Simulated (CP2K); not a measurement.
Two runs for the O K edge of tetrahydrofuran. Run A: CP2K XAS_TDP, all-electron GAPW, PBEh(45%), aug-cc-pVDZ, TDA, no relativity. Run B differs in one setting.

First lines with a strength over 0.0015. A:

```
              atom  energy (eV)  states  strength, one atom
O4 (bonded to 2 C)       531.55       1              0.0132
                         531.69       1              0.0250
                         532.04       1              0.0026
                         532.35       1              0.0222
                         532.77       1              0.0028
```

B:

```
              atom  energy (eV)  states  strength, one atom
O4 (bonded to 2 C)       531.75       1              0.0219
                         532.13       1              0.0559
                         533.82       1              0.0039
                         535.49       1              0.0028
                         536.71       1              0.0018
```

Question: Which was it: the basis, the functional, scalar relativity switched on, GW2X switched on?

The basis (basis from aug-cc-pVDZ to 6-31G*; the lines alone don't name the new value). A basis moves diffuse and continuum lines far more than the leading valence line. Against PBEh(45%) in aug-cc-pVDZ, the leading line moves by +0.20 eV, to 531.75 eV; the strength of O4's goes from 0.0132 to 0.0219. The next line of O4 over the strength cut lies 0.38 eV higher, against 0.14.

Measured cost of the runs behind these results (CP2K, PBEh(45%), all-electron, C4H8O, 13 atoms), all on 4 threads of Intel Xeon Platinum 8259CL at 2.50GHz (Skylake/Cascade Lake), shared host:

| run | basis | wall time |
| --- | --- | --- |
| core-level spectrum | aug-cc-pVDZ | 95 s |
| core-level spectrum (altered settings) | 6-31G* | 43 s |

[Banner, clock and machine lines of the logs are left out without a mark of their own.]

[Logs are printed without paths, hosts, clocks, repeated set-up lines and the standing remarks that a program may print on its own settings, such as how far it seeks lower states.]

[Hosts, paths, dates, database ids (printed as entryN), source tags and the programs' standing remarks are cut or masked in the printed files.]
